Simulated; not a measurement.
# BaS (001) on HfC(001): work function and capacitance

How does BaS (001) on HfC(001) act as a gate dielectric or work-function layer?

Method: plane-wave DFT, PBE-D3(BJ), built-in PAW.

### Step 1. Starting point

The cell holds 16 atoms: 8 Hf and 8 C. Cell: a = 4.518 Å, b = 4.518 Å, c = 25.109 Å, α = 90.0°, β = 90.0°, γ = 90.0°. Vacuum lies along c.

### Step 2. The bare metal

The metal alone, strained to the film's lattice, gives the work function from which the change is counted. The dipole correction removes the false field that a one-sided slab makes across the periodic vacuum, so each face gets a flat vacuum level of its own.

input.yaml

```yaml
crystal:
  lattice:
    - [4.51841233, 0.0, 0.0]
    - [0.0, 4.51841233, 0.0]
    - [0.0, 0.0, 25.1094325039]
  atoms:
    - { symbol: Hf, position: [0.0, 0.5, 0.3584310398] }
    - { symbol: Hf, position: [0.5, 0.0, 0.3584310398] }
    - { symbol: C, position: [0.0, 0.0, 0.3584310398] }
    - { symbol: C, position: [0.5, 0.5, 0.3584310398] }
    - { symbol: Hf, position: [0.0, 0.0, 0.4528103466] }
    - { symbol: Hf, position: [0.5, 0.5, 0.4528103466] }
    - { symbol: C, position: [0.0, 0.5, 0.4528103466] }
    - { symbol: C, position: [0.5, 0.0, 0.4528103466] }
    - { symbol: Hf, position: [0.0, 0.5, 0.5471896534] }
    - { symbol: Hf, position: [0.5, 0.0, 0.5471896534] }
    - { symbol: C, position: [0.0, 0.0, 0.5471896534] }
    - { symbol: C, position: [0.5, 0.5, 0.5471896534] }
    - { symbol: Hf, position: [0.0, 0.0, 0.6415689602] }
    - { symbol: Hf, position: [0.5, 0.5, 0.6415689602] }
    - { symbol: C, position: [0.0, 0.5, 0.6415689602] }
    - { symbol: C, position: [0.5, 0.0, 0.6415689602] }
kpoints:
  mp_grid: { grid: [8, 8, 1] }
hamiltonian:
  xc: pbe
  dispersion: d3bj
scf:
  occupations: { method: fermi_dirac, width: 0.1 }
  convergence: { dr2_threshold: 1.0e-09 }
efield:
  axis: 3
  dipole_correction: true
  ramp_position: 0.97
  ramp_width: 0.06
relax:
  f_tol: 0.01
  max_steps: 90
  constraints: [{ sites: [0, 1, 2, 3, 4, 5, 6, 7] }]
output:
  write_potential: true
  write_density: true
  volumetric_format: npy
```

Started as:

```sh
> dft run input.yaml --threads 4 --pin off --max-ram 8192MiB --backend cpu --events-out ev --progress --plain --runs-dir out
```

Numbers of over 12 decimals in the logs are rounded to 6 here.

The program printed:

```text
Engine: dft, aarch64-unknown-linux-gnu
Pseudopotentials: kind: paw
Pseudopotential: Hf, paw, valence charge 26, recommended cutoff 420 eV (normal), Hf.paw
Pseudopotential: C, paw, valence charge 4, recommended cutoff 420 eV (normal), C.paw
Functional definition: PBE
  parameter kappa = 0.804
  parameter beta = 0.066725
  exchange = pbe_x(kappa = kappa, mu = beta*pi^2/3)
  correlation = pbe_c(beta = beta)
Crystal: 16 atoms, lattice volume = 512.635 Å³
Basis set: ecut = 420 eV, 10043 PW (Γ), exchange–correlation on 64×64×360 points (8 copies of the dense FFT grid, shifted against one another)
Bands: 144, of which v1, the nominal top of the filled ones, is band 120 counted from 1 (119 counted from 0)
Symmetry: 16 space group operations
k-points: 15 of 64
Non-local potential: Hf, projectors of the file, l = 0: 3, l = 1: 2, l = 2: 2, l = 3: 3
Non-local potential: C, projectors of the file, l = 0: 2, l = 1: 2, l = 2: 1
PAW form: soft (Blöchl's): semilocal exchange-correlation on the pseudo side does not see the compensation charge
PAW one-centre angular grid: Hf, 590 points (default); XC on 64 Gauss nodes
PAW one-centre angular grid: C, 110 points (default); XC on 64 Gauss nodes
Initial density: superposition of atomic densities (neutral atoms: chi_scale 0, normalization atom), corrected by the library's trained network
Initial wavefunctions: pseudopotential atomic-orbital guess
Functional: x = pbe(κ = 0.804, μ = 0.219515), c = pbe(β = 0.066725)
SCF iter   1: F=—  HF=-127792.401408 eV  |F-HF|=—  |Δ(HF+E_count)|=         —  Δρ=2.40e-3  dr2=7.19e-2  ethr=1.77e-3  p=-0.000 e·Å  D=-8.78e-14 V/Å  ΔV_dip=0.00 eV  dr2_dipole=4.66e-8  V_vac-E_F(+/−)=3.64/3.64 eV  ⟨swp⟩=6.1  Hψ=7650  notcnv=0  defer=51
efield: sawtooth ramp at fractional position 0.9700 (set: `efield.ramp_position`, or a place that a band, a saddle search or an elastic batch's reference lends), width 0.0600; the density the first Hamiltonian is built on has a dipole p = -0.000 e·Å; the dipole correction subtracts the counter field D = -8.78e-14 V/Å, which shifts the + side's vacuum level by +0.00 eV against the − side's; the planar-averaged density in the ramp window peaks in size at 1.3e-6 e/Å³
preconditioner: auto → LDOS  [metal: Δε(μ)=0.041 eV  Ē_g=16.767 eV  σ=0.100 eV  W_gap=0.10  n_scr=122 (ndim 8)  ℏωp=24.5 eV  f_vac=0.579  D(μ)=2.75/eV (n_scr^D=6)  β→1.0]
SCF iter   2: F=—  HF=-127792.404727 eV  |F-HF|=—  |Δ(HF+E_count)|=   3.32e-3  Δρ=2.38e-3  dr2=7.94e-2  ethr=3.00e-5  p=-0.000 e·Å  D=-1.71e-5 V/Å  ΔV_dip=0.00 eV  dr2_dipole=1.09e-7  V_vac-E_F(+/−)=3.30/3.30 eV  ⟨swp⟩=2.8  Hψ=4680  notcnv=0  defer=161
SCF iter   3: F=—  HF=-127792.392059 eV  |F-HF|=—  |Δ(HF+E_count)|=   1.27e-2  Δρ=5.38e-4  dr2=3.53e-3  ethr=3.00e-5  p=-0.000 e·Å  D=-4.74e-6 V/Å  ΔV_dip=0.00 eV  dr2_dipole=1.23e-8  V_vac-E_F(+/−)=3.44/3.44 eV  ⟨swp⟩=2.0  Hψ=3705  notcnv=0  defer=161
SCF iter   4: F=—  HF=-127792.391186 eV  |F-HF|=—  |Δ(HF+E_count)|=   8.73e-4  Δρ=1.14e-4  dr2=1.12e-4  ethr=1.47e-6  p=-0.000 e·Å  D=-1.51e-6 V/Å  ΔV_dip=0.00 eV  dr2_dipole=1.57e-10  V_vac-E_F(+/−)=3.42/3.42 eV  ⟨swp⟩=2.5  Hψ=3815  notcnv=0  defer=161
SCF iter   5: F=—  HF=-127792.391150 eV  |F-HF|=—  |Δ(HF+E_count)|=   3.55e-5  Δρ=2.78e-5  dr2=5.49e-6  ethr=4.68e-8  p=-0.000 e·Å  D=-2.93e-7 V/Å  ΔV_dip=0.00 eV  dr2_dipole=4.60e-11  V_vac-E_F(+/−)=3.42/3.42 eV  ⟨swp⟩=3.0  Hψ=4068  notcnv=0  defer=161
SCF iter   6: F=—  HF=-127792.391377 eV  |F-HF|=—  |Δ(HF+E_count)|=   2.27e-4  Δρ=8.35e-6  dr2=5.70e-7  ethr=2.29e-9  p=-0.000 e·Å  D=-2.16e-7 V/Å  ΔV_dip=0.00 eV  dr2_dipole=2.29e-11  V_vac-E_F(+/−)=3.42/3.42 eV  ⟨swp⟩=2.3  Hψ=3923  notcnv=0  defer=100
SCF iter   7: F=—  HF=-127792.391377 eV  |F-HF|=—  |Δ(HF+E_count)|=   3.57e-8  Δρ=2.96e-6  dr2=3.05e-8  ethr=2.37e-10  p=-0.000 e·Å  D=-6.11e-8 V/Å  ΔV_dip=0.00 eV  dr2_dipole=9.54e-12  V_vac-E_F(+/−)=3.42/3.42 eV  ⟨swp⟩=2.7  Hψ=3955  notcnv=0  defer=100
SCF iter   8: F=—  HF=-127792.391377 eV  |F-HF|=—  |Δ(HF+E_count)|=   3.49e-8  Δρ=1.26e-6  dr2=4.07e-9  ethr=1.27e-11  p=-0.000 e·Å  D=-4.99e-8 V/Å  ΔV_dip=0.00 eV  dr2_dipole=1.71e-12  V_vac-E_F(+/−)=3.42/3.42 eV  ⟨swp⟩=3.1  Hψ=4508  notcnv=0  defer=100
SCF iter   9: F=—  HF=-127792.391377 eV  |F-HF|=—  |Δ(HF+E_count)|=   1.79e-8  Δρ=4.79e-7  dr2=1.10e-9  ethr=1.00e-12  p=-0.000 e·Å  D=-1.62e-8 V/Å  ΔV_dip=0.00 eV  dr2_dipole=8.47e-14  V_vac-E_F(+/−)=3.42/3.42 eV  ⟨swp⟩=10.3  Hψ=17170  notcnv=0
SCF iter  10: F=-127792.391377 eV  HF=-127792.391377 eV  |F-HF|=2.91e-11  |Δ(HF+E_count)|=   2.07e-9  Δρ=1.35e-7  dr2=4.80e-11  ethr=1.00e-12  p=-0.000 e·Å  D=-7.14e-9 V/Å  ΔV_dip=0.00 eV  dr2_dipole=3.64e-15  V_vac-E_F(+/−)=3.42/3.42 eV  ⟨swp⟩=9.0  Hψ=14498  notcnv=0
SCF 1 converged in 10 iterations: F = -127792.391377 eV  dr2 = 4.80e-11
  greatest PAW one-centre occupation: 0.998 electrons in one spin orbital (limit 2), on the Hf atom at site 5 (counted from 0), in its partial waves of l = 0
relax step   1: F+E_penalty+E_count = -127792.39137745 eV  Δ(F+E_penalty+E_count) = +0.000e0 eV  max|allowed force component| = 1.432e0 eV/Å  Δτ_max = 0.0000 Å  (10 SCF iters, accepted)
Initial density: handed on by an earlier stage of this run
Initial wavefunctions: those handed on with the density
iter 1 solved again at ethr=2.37e-4 eV; its pass at ethr=3.10e-3 eV (dr2=5.69e-1 eV) is discarded
SCF iter   1: F=—  HF=-127792.553709 eV  |F-HF|=—  |Δ(HF+E_count)|=         —  Δρ=8.19e-3  dr2=5.66e-1  ethr=2.37e-4  p=-0.000 e·Å  D=-1.97e-9 V/Å  ΔV_dip=0.00 eV  dr2_dipole=6.40e-2  V_vac-E_F(+/−)=3.53/3.53 eV  ⟨swp⟩=1.9  Hψ=7280  notcnv=0  defer=148
efield: sawtooth ramp at fractional position 0.9700 (set: `efield.ramp_position`, or a place that a band, a saddle search or an elastic batch's reference lends), width 0.0600; the density the first Hamiltonian is built on has a dipole p = -0.000 e·Å; the dipole correction subtracts the counter field D = -1.97e-9 V/Å, which shifts the + side's vacuum level by +0.00 eV against the − side's; the planar-averaged density in the ramp window peaks in size at 7.6e-8 e/Å³
preconditioner: auto → LDOS  [metal: Δε(μ)=0.089 eV  Ē_g=16.886 eV  σ=0.100 eV  W_gap=0.21  n_scr=122 (ndim 8)  ℏωp=24.5 eV  f_vac=0.588  D(μ)=2.79/eV (n_scr^D=6)  β→1.0]
SCF iter   2: F=—  HF=-127792.587592 eV  |F-HF|=—  |Δ(HF+E_count)|=   3.39e-2  Δρ=5.64e-3  dr2=4.72e-1  ethr=2.36e-4  p=-0.050 e·Å  D=-1.76e-2 V/Å  ΔV_dip=0.44 eV  dr2_dipole=5.50e-8  V_vac-E_F(+/−)=3.89/3.45 eV  ⟨swp⟩=3.0  Hψ=4107  notcnv=0  defer=148
[...]
SCF iter   8: F=—  HF=-127792.601861 eV  |F-HF|=—  |Δ(HF+E_count)|=   6.39e-8  Δρ=9.18e-7  dr2=6.42e-9  ethr=1.33e-11  p=-0.044 e·Å  D=-1.56e-2 V/Å  ΔV_dip=0.39 eV  dr2_dipole=2.26e-12  V_vac-E_F(+/−)=3.84/3.45 eV  ⟨swp⟩=2.5  Hψ=3827  notcnv=0  defer=158
SCF iter   9: F=-127792.601861 eV  HF=-127792.601861 eV  |F-HF|=1.37e-9  |Δ(HF+E_count)|=   1.13e-8  Δρ=3.21e-7  dr2=3.34e-10  ethr=1.00e-12  p=-0.044 e·Å  D=-1.56e-2 V/Å  ΔV_dip=0.39 eV  dr2_dipole=1.23e-12  V_vac-E_F(+/−)=3.84/3.45 eV  ⟨swp⟩=7.9  Hψ=17731  notcnv=0
SCF 3 converged in 9 iterations: F = -127792.601861 eV  dr2 = 3.34e-10
relax step   3: F+E_penalty+E_count = -127792.60186100 eV  Δ(F+E_penalty+E_count) = -9.875e-2 eV  max|allowed force component| = 1.777e-2 eV/Å  Δτ_max = 0.0436 Å  (9 SCF iters, accepted)
SCF iter   1: F=—  HF=-127792.601600 eV  |F-HF|=—  |Δ(HF+E_count)|=         —  Δρ=5.45e-5  dr2=4.58e-5  ethr=1.28e-7  p=-0.044 e·Å  D=-1.56e-2 V/Å  ΔV_dip=0.39 eV  dr2_dipole=1.27e-5  V_vac-E_F(+/−)=3.84/3.45 eV  ⟨swp⟩=2.1  Hψ=3011  notcnv=0  defer=157
efield: sawtooth ramp at fractional position 0.9700 (set: `efield.ramp_position`, or a place that a band, a saddle search or an elastic batch's reference lends), width 0.0600; the density the first Hamiltonian is built on has a dipole p = -0.044 e·Å; the dipole correction subtracts the counter field D = -1.56e-2 V/Å, which shifts the + side's vacuum level by +0.39 eV against the − side's; the planar-averaged density in the ramp window peaks in size at 7.4e-8 e/Å³
preconditioner: auto → LDOS  [metal: Δε(μ)=0.107 eV  Ē_g=16.844 eV  σ=0.100 eV  W_gap=0.25  n_scr=122 (ndim 8)  ℏωp=24.5 eV  f_vac=0.585  D(μ)=2.69/eV (n_scr^D=6)  β→1.0]
SCF iter   2: F=—  HF=-127792.601643 eV  |F-HF|=—  |Δ(HF+E_count)|=   4.31e-5  Δρ=4.58e-5  dr2=5.03e-5  ethr=1.91e-8  p=-0.045 e·Å  D=-1.60e-2 V/Å  ΔV_dip=0.40 eV  dr2_dipole=6.61e-6  V_vac-E_F(+/−)=3.86/3.45 eV  ⟨swp⟩=2.9  Hψ=3334  notcnv=0  defer=157
SCF iter   3: F=—  HF=-127792.601636 eV  |F-HF|=—  |Δ(HF+E_count)|=   7.21e-6  Δρ=7.84e-6  dr2=1.05e-6  ethr=1.91e-8  p=-0.045 e·Å  D=-1.58e-2 V/Å  ΔV_dip=0.40 eV  dr2_dipole=5.66e-8  V_vac-E_F(+/−)=3.85/3.45 eV  ⟨swp⟩=2.1  Hψ=3162  notcnv=0  defer=157
SCF iter   4: F=—  HF=-127792.601894 eV  |F-HF|=—  |Δ(HF+E_count)|=   2.58e-4  Δρ=2.26e-6  dr2=1.99e-8  ethr=4.39e-10  p=-0.045 e·Å  D=-1.58e-2 V/Å  ΔV_dip=0.40 eV  dr2_dipole=6.14e-10  V_vac-E_F(+/−)=3.85/3.45 eV  ⟨swp⟩=3.0  Hψ=3844  notcnv=0  defer=157
SCF iter   5: F=—  HF=-127792.601894 eV  |F-HF|=—  |Δ(HF+E_count)|=   4.99e-8  Δρ=6.87e-7  dr2=2.78e-9  ethr=8.29e-12  p=-0.045 e·Å  D=-1.58e-2 V/Å  ΔV_dip=0.40 eV  dr2_dipole=2.28e-10  V_vac-E_F(+/−)=3.85/3.45 eV  ⟨swp⟩=2.9  Hψ=4341  notcnv=0  defer=157
SCF iter   6: F=-127792.601894 eV  HF=-127792.601894 eV  |F-HF|=1.16e-10  |Δ(HF+E_count)|=   5.44e-9  Δρ=1.83e-7  dr2=1.51e-10  ethr=1.00e-12  p=-0.045 e·Å  D=-1.58e-2 V/Å  ΔV_dip=0.40 eV  dr2_dipole=2.91e-12  V_vac-E_F(+/−)=3.85/3.45 eV  ⟨swp⟩=10.4  Hψ=16894  notcnv=0
SCF 4 converged in 6 iterations: F = -127792.601894 eV  dr2 = 1.51e-10
relax step   4: F+E_penalty+E_count = -127792.60189401 eV  Δ(F+E_penalty+E_count) = -3.301e-5 eV  max|allowed force component| = 3.826e-3 eV/Å  Δτ_max = 0.0010 Å  (6 SCF iters, accepted)
NSCF: frozen V_eff on 15 k-points
the band table was solved once a step of the walk had ended and its energy, with any forces and stress, was formed, with the checks that follow a solve (10160 applications of the Hamiltonian). They found nothing against the state; the energy, forces and stress were not computed again (output.eigenvalues in the input reference)
WARN: The output density's exchange-correlation potential varies sharply where the density is thin. Do not read a vacuum level from v_tot or v_xc, or from such a field of the output density. On a cell that repeats whose density bears no net charge and no dipole along the vacuum's axis use v_es (v_loc + v_h of the components); under efield.dipole_correction with no amplitude use v_es + v_field, which holds any externa [...]
SCF converged after 6 iterations
Free energy (F): -127792.601894 eV
Harris-Foulkes:  -127792.601894 eV  (|F-HF|=1.16e-10)
Internal energy: -127792.512782 eV  (E = F + TS)
E sigma→0 (E₀):  -127792.557338 eV
Entropy (-TS):   -0.089112 eV (-5.569 meV/atom)
Fermi energy:    5.685954 eV
Dipole field:    D = -0.015793 V/Å  (p = -0.044741 e·Å, saw-weighted, corrected)
Work function:   Φ+ = 3.8492 eV   Φ− = 3.4526 eV
Levels:          The Fermi level and band energies are counted from a zero that moves with the ramp; work functions are not
--- Per-component energies (eV) ---
  E_band       = -2557.948121
  E_kinetic    = 4106.939922
  E_local      = -475385.225987  (includes V_loc(G=0)·N_el)
  E_nonlocal   = -9732.047197
  E_hartree    = 234875.814605
  E_xc         = -2794.185001
  E_vxc        = -2618.876536  (∫ρ·V_xc dr)
  E_paw        = -56218.234804  (= ΣΔE_a)
  E_vpaw       = 11319.832324  (= ΣTr[D̂ρ^β])
  E_aug_tail   = 0.000041  (compensation charges beyond the density's cutoff)
  E_efield     = 0.000353  (sawtooth field / dipole correction)
  E_vefield    = -0.203332  (∫n·V_field dr)
  E_ewald      = 177358.898969
  E_disp       = -4.473685  (pairwise vdW)
  E_smearing   = -0.089112  (= −TS)
  E_closure    = -0.000000  (closes the sum)
  Σ components = -127792.601894   (vs F -127792.601894, Δ=0.00e0)
--- Forces (eV/Å), atoms counted from 1 ---
  atom   1  Hf     0.00000000     0.00000000     1.44819591
  atom   2  Hf     0.00000000    -0.00000000     1.44819591
  atom   3  C     -0.00000000     0.00000000    -0.60145458
  atom   4  C     -0.00000000     0.00000000    -0.60145458
  atom   5  Hf     0.00000000     0.00000000    -0.18399287
  atom   6  Hf     0.00000000     0.00000000    -0.18399287
  atom   7  C     -0.00000000     0.00000000    -0.66346856
  atom   8  C     -0.00000000    -0.00000000    -0.66346856
  atom   9  Hf     0.00000000     0.00000000    -0.00382628
  atom  10  Hf     0.00000000    -0.00000000    -0.00382628
  atom  11  C      0.00000000     0.00000000     0.00214494
  atom  12  C      0.00000000     0.00000000     0.00214494
  atom  13  Hf     0.00000000    -0.00000000    -0.00088965
  atom  14  Hf    -0.00000000    -0.00000000    -0.00088965
  atom  15  C      0.00000000     0.00000000     0.00329380
  atom  16  C      0.00000000    -0.00000000     0.00329380
  max |Σ_I F_I| component: 5.40e-6 eV/Å
--- Band table (eV; the first three rows and the last of 15) ---
  k-point 0: bands = [... 116 lower, 5.5651, 5.5651, 5.6332, 5.6460, 5.6460, 6.2589, 6.2589, 6.4809, ... 20 higher]
  k-point 1: bands = [... 116 lower, 5.3666, 5.3901, 5.6628, 5.6670, 5.9018, 6.0817, 6.1418, 6.4766, ... 20 higher]
  k-point 2: bands = [... 116 lower, 4.6181, 4.8932, 4.8993, 5.2396, 5.4478, 6.9613, 6.9917, 7.1650, ... 20 higher]
  k-point 14: bands = [... 116 lower, 3.1910, 3.1910, 3.2181, 3.2181, 8.2373, 8.2373, 8.5235, 8.5235, ... 20 higher]
--- Relaxed structure (4 steps of the walk, 4 accepted, 0 SCFs on fresh bases) ---
  F+E_penalty+E_count = -127792.60189401 eV   max|allowed force component| = 3.826e-3 eV/Å
  atoms:
    - { symbol: Hf, position: [0.0, 0.500000, 0.358431] }
    - { symbol: Hf, position: [0.500000, 0.0, 0.358431] }
    - { symbol: C, position: [0.0, 0.0, 0.358431] }
    - { symbol: C, position: [0.500000, 0.500000, 0.358431] }
    - { symbol: Hf, position: [0.0, 0.0, 0.452810] }
    - { symbol: Hf, position: [0.500000, 0.500000, 0.452810] }
    - { symbol: C, position: [0.0, 0.500000, 0.452810] }
    - { symbol: C, position: [0.500000, 0.0, 0.452810] }
    - { symbol: Hf, position: [0, 0.500000, 0.544328] }
    - { symbol: Hf, position: [0.500000, 0, 0.544328] }
    - { symbol: C, position: [0, 0.0, 0.545594] }
    - { symbol: C, position: [0.500000, 0.500000, 0.545594] }
    - { symbol: Hf, position: [0, 0.0, 0.635144] }
    - { symbol: Hf, position: [0.500000, 0.500000, 0.635144] }
    - { symbol: C, position: [0, 0.500000, 0.639207] }
    - { symbol: C, position: [0.500000, 0, 0.639207] }
```

Run time: 4.3 min. Hardware: 4 threads of Arm Neoverse N1, shared host; peak memory 2 GiB; 17 min of CPU time.

Step by step:

```tsv
step	energy less that of the first step (eV)	largest force component (eV/Å)
1	0.0000	1.4324
2	-0.1117	1.1577
3	-0.2105	0.0178
4	-0.2105	0.0038
```

Forces are held to the 16 operations that the run works with; a distortion that breaks them can't arise in this run.

The atoms that moved most (Å):

```tsv
atom	dx	dy	dz	length
Hf13	0.000	0.000	-0.161	0.161
Hf14	0.000	0.000	-0.161	0.161
Hf10	0.000	0.000	-0.072	0.072
Hf9	0.000	0.000	-0.072	0.072
C16	0.000	0.000	-0.059	0.059
C15	0.000	0.000	-0.059	0.059
C11	0.000	0.000	-0.040	0.040
C12	0.000	0.000	-0.040	0.040
```

This step gave:

- energy at zero smearing: -127792.5573 eV
- work function, upper face: 3.849 eV
- work function, lower face: 3.453 eV
- dipole along the normal: -0.04474 e·Å
- step between the vacuum levels: 0.3965 eV

Running mean over 2.37 and then 3.195 Å of the planar mean; the ramp of the sawtooth is left out. The electron's electrostatic potential energy less the Fermi level by z:

```tsv
z (Å)	electron's electrostatic potential energy less the Fermi level (eV)
3.5	3.45
4.0	3.45
4.5	3.44
5.0	3.40
5.5	3.26
6.0	2.82
6.5	1.76
7.0	0.135
7.5	-1.73
8.0	-3.64
8.5	-5.49
9.0	-7.15
9.5	-8.31
10.0	-8.83
10.5	-9.00
11.0	-9.12
11.5	-9.20
12.0	-9.24
12.5	-9.27
13.0	-9.32
13.5	-9.36
14.0	-9.32
14.5	-9.20
15.0	-8.97
15.5	-8.37
16.0	-7.09
16.5	-5.27
17.0	-3.29
17.5	-1.31
18.0	0.591
18.5	2.21
19.0	3.26
19.5	3.68
20.0	3.80
20.5	3.84
21.0	3.85
21.5	3.85
22.0	3.85
```

The relaxation took 4 steps and lowered the energy by 0.21 eV; the largest force on the free atoms ends at 0.0038 eV/Å.

The work function of the upper face is 3.85 eV.

(Part 1 of 5 ends here.)

[Logs are printed without paths, hosts, clocks, repeated set-up lines and the standing remarks that a program may print on its own settings, such as how far it seeks lower states.]

[Hosts, paths, dates, database ids (printed as entryN), source tags and the programs' standing remarks are cut or masked in the printed files.]

[Maps of the electrostatic potential energy from the program leave out the sawtooth potential of an applied field or a dipole correction, so their vacuum need not be flat; planar profiles and work functions include it.]
